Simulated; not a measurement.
# Mg2+ TFSI- in ethylene carbonate at 400 K (121 atoms): a short ab initio trajectory, part 2 of 2

Aim: follow Mg2+ TFSI- in ethylene carbonate at 400 K (121 atoms) for a short time with forces from DFT, then look at structure and electrons in the last frame.

Kohn-Sham DFT, PBE+D3(BJ), PAW (set soft_2), plane waves.

The cell: 2 N, 4 S, 35 O, 31 C, 12 F, 36 H and 1 Mg. The network of contacts between molecules at the start is that of the classical potential that made the cell. The density was typed from a rule of thumb and may lie off the real one at this temperature. Only the Γ point is sampled, in a cell whose shortest periodic width is 11 Å.

So far. Step 2 (Dynamics at 400 K): Over the second half of 104 fs the temperature averages 451 K with swings of 26 K r.m.s. From first frame to last H has the largest mean square displacement, 0.72 Å² at the end; the farthest move is 1.74 Å. The run spans 0.10 ps, too short for its means to be equilibrium values.

**4. Single point at the last frame**

The last frame is solved again with fuller output, to read the electronic structure of a thermally displaced geometry.

input.yaml reads:

```yaml
crystal:
  lattice:
    - [11.32832, 0.0, 0.0]
    - [0.0, 11.32832, 0.0]
    - [0.0, 0.0, 11.32832]
  atoms:
    - { symbol: "N", position: [0.2555, 0.12037, 0.71689] }
    - { symbol: S, position: [0.36166, 0.10004, 0.62322] }
    - { symbol: O, position: [0.46379, 0.04343, 0.67133] }
    - { symbol: O, position: [0.3137, 0.04769, 0.51511] }
    - { symbol: C, position: [0.40529, 0.26436, 0.59423] }
    - { symbol: F, position: [0.32729, 0.33215, 0.5527] }
    - { symbol: F, position: [0.50481, 0.26839, 0.52965] }
    - { symbol: F, position: [0.43927, 0.30451, 0.70433] }
    - { symbol: S, position: [0.26712, 0.14932, 0.85424] }
    - { symbol: O, position: [0.21866, 0.26378, 0.87666] }
    - { symbol: O, position: [0.37123, 0.1107, 0.90987] }
    - { symbol: C, position: [0.13182, 0.05845, 0.91999] }
    - { symbol: F, position: [0.03669, 0.09313, 0.85754] }
    - { symbol: F, position: [0.12954, 0.09854, 0.0305] }
    - { symbol: F, position: [0.13857, 0.94124, 0.91707] }
    - { symbol: "N", position: [0.65931, 0.70932, 0.54432] }
    - { symbol: S, position: [0.70379, 0.59692, 0.46596] }
    - { symbol: O, position: [0.8276, 0.57774, 0.46871] }
    - { symbol: O, position: [0.62138, 0.49363, 0.47027] }
    - { symbol: C, position: [0.69136, 0.65166, 0.30298] }
    - { symbol: F, position: [0.75482, 0.58112, 0.22933] }
    - { symbol: F, position: [0.74228, 0.75277, 0.29044] }
    - { symbol: F, position: [0.58434, 0.64988, 0.25495] }
    - { symbol: S, position: [0.67875, 0.71301, 0.68023] }
    - { symbol: O, position: [0.59503, 0.80787, 0.71941] }
    - { symbol: O, position: [0.79603, 0.70874, 0.73255] }
    - { symbol: C, position: [0.60097, 0.57672, 0.74043] }
    - { symbol: F, position: [0.4978, 0.55097, 0.69095] }
    - { symbol: F, position: [0.58285, 0.59789, 0.85646] }
    - { symbol: F, position: [0.6798, 0.49107, 0.71734] }
    - { symbol: O, position: [0.61785, 0.13346, 0.84574] }
    - { symbol: C, position: [0.64749, 0.21917, 0.89931] }
    [... 83 atom lines left out ...]
    - { symbol: O, position: [0.32366, 0.71147, 0.94993] }
    - { symbol: H, position: [0.252, 0.44267, 0.87764] }
    - { symbol: H, position: [0.13994, 0.55046, 0.90493] }
    - { symbol: H, position: [0.3953, 0.55256, 0.00365] }
    - { symbol: H, position: [0.25508, 0.58622, 0.07526] }
    - { symbol: Mg, position: [0.59633, 0.97318, 0.80957] }
kpoints:
  mp_grid: { grid: [1, 1, 1] }
hamiltonian:
  xc: pbe
  dispersion: d3bj
scf:
  occupations: { method: fixed }
output:
  forces: true
  stress: true
  populations: intrinsic
  dos:
    method: { smearing: { sigma: 0.08 } }
    de: 0.1
    projected: { site_lists: { C: [C], F: [F], H: [H], Mg: [Mg], "N": ["N"] } }
  eigenvalues: true
  write_density: true
  write_potential: true
  volumetric_format: npy
  elf: true
```

Command:

```console
dft run input.yaml --threads 4 --pin off --max-ram 8192MiB --backend cpu --events-out ev --progress --plain --runs-dir out
```

Numbers of over 12 decimals in the logs are rounded to 6 here.

What it wrote:

```text
[...]
Crystal: 121 atoms, lattice volume = 1453.773 Å³
Basis set: ecut = 420 eV, 28425 PW (Γ), exchange–correlation on 160×160×160 points (8 copies of the dense FFT grid, shifted against one another)
Bands: 370, of which v1, the nominal top of the filled ones, is band 249 counted from 1 (248 counted from 0)
Symmetry: 1 space group operations
[...]
k-points: 1
[...]
SCF iter   1: F=—  HF=-44186.399563 eV  |F-HF|=—  |Δ(HF+E_count)|=         —  Δρ=6.63e-3  dr2=6.88e-1  ethr=1.77e-3  ⟨swp⟩=4.0  Hψ=1392  notcnv=0  defer=117
[...]
SCF iter  11: F=-44186.209000 eV  HF=-44186.209000 eV  |F-HF|=6.69e-9  |Δ(HF+E_count)|=   3.49e-8  Δρ=9.69e-7  dr2=1.44e-8  ethr=2.01e-11  ⟨swp⟩=9.0  Hψ=2024  notcnv=0
SCF 1 converged in 11 iterations: F = -44186.209000 eV  dr2 = 1.44e-8
[...]
WARN: The input density's exchange-correlation potential varies sharply where the density is thin. Do not read a vacuum level from v_tot or v_xc, or from such a field of the output density. On a cell that repeats whose density bears no net charge and no dipole along the vacuum's axis use v_es (v_loc + v_h of the components); [...]
SCF converged after 11 iterations
Free energy (F): -44186.209000 eV
[...]
Internal energy: -44186.209000 eV  (E = F + TS)
E sigma→0 (E₀):  -44186.209000 eV
Fermi energy:    0.039051 eV
[...]
--- Forces (eV/Å), atoms counted from 1 ---
  atom   1  N      0.52088691    -0.18663841    -1.26632978
  atom   2  S     -3.02446339     0.40652669     0.00202425
  atom   3  O      1.87471686    -0.52841391     0.69045442
  atom   4  O      0.36628322     0.76745801     0.58125303
  atom   5  C      2.96777659    -2.19838574     2.29970494
  atom   6  F     -2.21394025     1.31406785    -1.26307943
  atom   7  F     -0.02242541    -0.11540523    -0.66136143
  atom   8  F     -0.43678631    -0.06038854    -0.23101829
  atom   9  S     -2.65586484    -1.92408848    -1.48195274
  atom  10  O     -0.26263998     1.97053936     0.44105078
  atom  11  O      1.97080355    -0.15482282     1.12863796
  atom  12  C      1.44253646     0.82786629    -1.98333710
  atom  13  F     -0.06928527    -0.08055189     0.66296104
  atom  14  F     -0.69117199    -0.40635465     0.83343737
[...]
atom 120  H      0.42288381     0.76396056    -0.84066420
  atom 121  Mg     0.14563823    -1.71075898    -0.66861770
  max |Σ_I F_I| component: 5.23e-5 eV/Å
--- Stress (GPa, compression-positive) ---
        1.549426      -0.400574       0.421172
       -0.400574       0.699157       0.234115
        0.421171       0.234114      -0.146719
  P = ⅓ Tr σ = 0.7006 GPa (7.006 kbar)
--- Band table (eV) ---
[...]
--- intrinsic populations: 121 sites ---
  site symbol       q [e]
     0      N      6.1155
     1      S      3.9001
     2      O      6.9269
[...]
120     Mg      8.3689
  spilling = 0.000000 (of n_electrons = 498.000000)
```

The job ended after 21 s (4 threads of Arm Neoverse V2, shared host; peak memory 1.9 GiB; 82 s of CPU time).

The program notes that the exchange-correlation potential is rough where the density is thin.

Numbers from this run:

```
free energy                                      : -44186.2090 eV
free energy per atom                             : -365.1753 eV/atom
SCF cycles                                       : 11
pressure                                         : 0.7006 GPa
r.m.s. force component                           : 1.096 eV/Å
longest force                                    : 4.794 eV/Å
Fermi energy                                     : 0.03905 eV
gap (highest filled to lowest empty level) : 4.688 eV
```

Length of the force by element:

| element | coordination | atoms | mean length of the force (eV/Å) | spread | least | most |
| --- | --- | --- | --- | --- | --- | --- |
| C | all | 31 | 2.39 | 0.992 | 0.945 | 4.79 |
| F | all | 12 | 1.16 | 0.821 | 0.091 | 2.87 |
| H | all | 36 | 1.03 | 0.479 | 0.294 | 2.42 |
| Mg | all | 1 | 1.84 | 0 | 1.84 | 1.84 |
| N | all | 2 | 1.77 | 0.384 | 1.38 | 2.15 |
| O | all | 35 | 1.58 | 0.728 | 0.331 | 3.14 |
| S | all | 4 | 3.23 | 0.290 | 2.87 | 3.60 |

Intrinsic-atomic-orbital charges by element:

| element | coordination | atoms | mean charge (e) | spread | least | most |
| --- | --- | --- | --- | --- | --- | --- |
| C | all | 31 | 0.193 | 0.387 | -0.150 | 0.700 |
| F | all | 12 | -0.257 | 0.0259 | -0.302 | -0.204 |
| H | all | 36 | 0.191 | 0.0205 | 0.139 | 0.224 |
| Mg | all | 1 | 1.63 | 0 | 1.63 | 1.63 |
| N | all | 2 | -1.08 | 0.0321 | -1.12 | -1.05 |
| O | all | 35 | -0.503 | 0.226 | -0.959 | -0.279 |
| S | all | 4 | 2.09 | 0.0258 | 2.05 | 2.12 |

Density of states as counts of states in windows of 1 eV (from the Fermi level), total and the larger projections:

| from (eV) | to (eV) | total | C p | F p | H s | C s |
| --- | --- | --- | --- | --- | --- | --- |
| -18 | -17 | 0.0 | 0.0 | 0.0 | 0.0 | 0.0 |
| -17 | -16 | 3.9 | 0.0 | 0.0 | 0.0 | 0.0 |
| -16 | -15 | 0.1 | 0.0 | 0.0 | 0.0 | 0.0 |
| -15 | -14 | 0.0 | 0.0 | 0.0 | 0.0 | 0.0 |
| -14 | -13 | 13.1 | 1.1 | 0.0 | 2.1 | 6.8 |
| -13 | -12 | 9.9 | 0.7 | 1.4 | 0.8 | 3.2 |
| -12 | -11 | 5.1 | 0.2 | 1.9 | 0.0 | 0.7 |
| -11 | -10 | 19.7 | 4.3 | 0.9 | 2.3 | 4.2 |
| -10 | -9 | 16.3 | 3.7 | 5.4 | 0.2 | 0.8 |
| -9 | -8 | 25.9 | 6.1 | 8.4 | 0.2 | 1.3 |
| -8 | -7 | 19.5 | 7.1 | 0.7 | 1.7 | 0.2 |
| -7 | -6 | 34.3 | 10.4 | 1.0 | 4.1 | 1.0 |
| -6 | -5 | 44.8 | 7.5 | 14.3 | 3.3 | 1.0 |
| -5 | -4 | 56.3 | 12.3 | 18.7 | 4.3 | 0.2 |
| -4 | -3 | 33.9 | 7.6 | 8.7 | 2.1 | 0.2 |
| -3 | -2 | 37.8 | 6.6 | 0.5 | 1.5 | 0.3 |
| -2 | -1 | 43.1 | 2.6 | 0.9 | 2.3 | 0.3 |
| -1 | 0 | 30.7 | 3.0 | 0.7 | 2.8 | 0.3 |
| 0 | 1 | 1.5 | 0.1 | 0.1 | 0.0 | 0.0 |
| 1 | 4 | 0.0 | 0.0 | 0.0 | 0.0 | 0.0 |
| 4 | 5 | 6.0 | 2.4 | 0.1 | 0.4 | 0.2 |

The curve was stored every 0.100 eV, coarse against its broadening of 0.08 eV, so these counts are rough.

With fixed occupations the program's Fermi level is the highest filled level; weight inside the gap is the broadening of levels at its edges.

Between -26 and -18 eV lie 86 more states.

Not all projections were asked for or kept, so they needn't add up to the total.

The levels nearest the highest filled one (over half full), pooled over k-points and spins:

| level less the highest filled one (eV) | occupation |
| --- | --- |
| -0.566 | 2 |
| -0.561 | 2 |
| -0.488 | 2 |
| -0.480 | 2 |
| -0.162 | 2 |
| 0 | 2 |
| 4.69 | 0 |
| 4.86 | 0 |
| 4.90 | 0 |
| 5.02 | 0 |
| 5.16 | 0 |
| 5.23 | 0 |

ELF in the bc plane at fractional x = 0.256, with atoms of N and S and H and C and O within 0.2 Å of it. It is the smooth field of the valence electrons, not physical close to the nuclei.

Values in units of 1e-1, 13 rows by 16 columns, each cell a mean:
```
0.3 1.8 2.7 3.7 5.7 2.8 2.2 5.1 6.2 7.6 3.7 7.1 5.9 0.5 0.4 0.4
1.3 5.5 2.8 7.0 7.8 5.6 5.5 9.8 5.5 5.8 2.7 4.7 3.1 0.6 0.3 0.4
2.2 6.2 6.3 4.5 4.9 3.1 2.1 4.8 4.1 7.0 7.1 4.9 5.9 4.8 1.1 0.1
6.3 6.7 5.9 5.4 0.5 0.1 0.0 0.1 2.8 7.6 5.6 1.1 5.2 5.5 1.2 0.6
2.1 4.7 5.8 3.3 0.6 1.9 0.7 0.7 2.7 1.1 0.4 1.0 2.0 0.9 0.1 0.3
5.7 4.6 1.7 0.3 3.7 6.8 2.4 4.6 9.9 6.9 4.6 6.9 9.7 6.8 0.2 3.1
8.0 7.8 3.4 0.2 2.6 4.1 0.9 2.7 7.1 4.4 7.4 5.9 6.3 3.1 0.2 4.3
2.8 3.2 1.1 0.0 0.1 0.2 0.0 1.5 5.5 6.9 2.8 2.1 3.3 1.1 0.0 0.7
0.4 0.2 0.0 0.9 3.8 3.7 0.5 3.5 8.5 7.3 4.5 3.2 2.1 0.8 3.6 1.9
2.2 1.0 0.0 1.5 4.5 3.6 0.7 0.5 2.2 1.5 3.6 3.6 0.5 4.9 9.9 7.6
0.7 0.1 0.0 1.1 3.1 2.9 6.0 6.7 0.5 0.8 3.2 3.5 0.6 2.5 6.0 3.9
1.4 0.1 0.1 5.8 9.9 7.8 6.6 4.9 3.8 8.2 3.9 0.3 0.1 0.2 2.4 3.9
0.5 0.2 0.2 1.0 4.0 3.1 0.7 0.3 4.8 8.8 5.5 2.4 2.7 0.2 1.6 2.5
```
Columns run along b (11.3 Å), rows up along c (11.3 Å). Atoms in or near the plane, at fractional coordinates: N at (0.12, 0.72), S at (0.15, 0.85), H at (0.90, 0.25), C at (0.60, 0.49), H at (0.52, 0.55), H at (0.77, 0.55), O at (0.61, 0.79), H at (0.44, 0.88), H at (0.59, 0.08).

Electrostatic potential energy in the bc plane at fractional x = 0.256, with atoms of N and S and H and C and O within 0.2 Å of it. With pseudopotentials it is smooth inside the atoms' cores, unlike the true potential.

Values in eV, 13 rows by 16 columns, each cell a mean:
```
  5   1  -5   1   2   6   5   2 -10 -17  -4  -1   5   7   7   6
  3 -18 -34 -29 -26   3  -3 -20 -31 -24  -3  -5   1   6   7   6
  5 -13 -29 -11   2   6   5   4  -2 -33 -24  -8   0   5   7   7
  5 -26 -31   3   6   6   6   6   6  -2   0   5   5   6   7   7
  5  -5  -5   5   6   6   6   5   5   6   6   5   6   7   7   7
  3   2   4   5   5   3   5   2 -17  -5  -2  -8 -15   4   7   7
  0   2   7   6   6   5   5   4  -7 -36 -21 -14  -2   5   7   7
  7   7   7   7   7   7   7   6  -6 -20  -4   1   4   6   7   7
  6   7   7   7   7   7   7   7  -4 -14  -3   0   5   5   5   6
  5   6   6   7   6   6   6   6   6   4   2   3   5   3 -19   1
  5   6   6   6   4   3   2   2   5   5   5   6   6   5   0   3
  6   7   6   4 -11   0   2   3   2 -13   3   6   6   6   6   5
  6   6   6   5   4   5   5   5   1 -18  -2   5   7   7   7   7
```
Columns run along b (11.3 Å; values clipped at the 3rd and 97th percentile), rows up along c (11.3 Å). Atoms in or near the plane, at fractional coordinates: N at (0.12, 0.72), S at (0.15, 0.85), H at (0.90, 0.25), C at (0.60, 0.49), H at (0.52, 0.55), H at (0.77, 0.55), O at (0.61, 0.79), H at (0.44, 0.88), H at (0.59, 0.08).

Mean intrinsic-atomic-orbital charges: C +0.19, F -0.26, H +0.19, Mg +1.63, N -1.08, O -0.50 e.

Local excerpt of 9 atoms (numbers count through the whole input) about C64, which bears the longest force; x, y, z are measured from there.

| atom | x | y | z | distance (Å) | intrinsic-atomic-orbital charge (e) | Fx | Fy | Fz (eV/Å) |
| --- | --- | --- | --- | --- | --- | --- | --- | --- |
| C64 | 0.00 | 0.00 | 0.00 | 0.00 | -0.12 | -0.16 | -2.61 | -4.02 |
| H67 | 0.01 | 0.63 | -0.92 | 1.12 | 0.19 | 0.75 | -0.59 | 0.21 |
| H68 | 0.29 | -1.11 | -0.17 | 1.16 | 0.18 | -0.34 | 1.83 | -0.17 |
| O63 | -1.37 | 0.00 | 0.29 | 1.40 | -0.31 | -2.03 | -0.16 | 1.18 |
| C65 | 0.67 | 0.58 | 1.12 | 1.43 | -0.13 | 1.92 | -0.40 | 2.02 |
| H69 | 1.47 | 1.26 | 0.82 | 2.10 | 0.22 | 0.12 | 0.05 | 0.34 |
| H70 | 1.07 | -0.25 | 1.80 | 2.11 | 0.16 | -0.35 | 1.22 | -0.30 |
| O66 | -0.37 | 1.29 | 1.76 | 2.21 | -0.33 | -0.96 | 0.78 | 1.26 |
| C62 | -1.59 | 0.80 | 1.36 | 2.23 | 0.68 | 4.03 | -0.43 | -1.74 |

**5. Results**

| Property | Result |
| --- | --- |
| mean temperature, second half | 451.5 K |
| temperature swing, second half | 25.96 K |
| free energy per atom | -365.1753 eV/atom |
| pressure | 0.7006 GPa |
| r.m.s. force component | 1.096 eV/Å |
| gap (highest filled to lowest empty level) | 4.688 eV |
| wall time of the 2 DFT runs | 26 min |

Over the second half of 104 fs the temperature averages 451 K with swings of 26 K r.m.s. The run spans 0.10 ps, too short for its means to be equilibrium values. Between filled and empty levels lie 4.69 eV (at Γ alone); a semilocal functional tends to put such gaps too low. In a disordered cell it changes from sample to sample and from frame to frame.

**Limits.** The pressure of a single frame lacks the kinetic term, about 0.52 GPa here.

[Logs are printed without paths, hosts, clocks, repeated set-up lines and the standing remarks that a program may print on its own settings, such as how far it seeks lower states.]

[Hosts, paths, dates, database ids (printed as entryN), source tags and the programs' standing remarks are cut or masked in the printed files.]
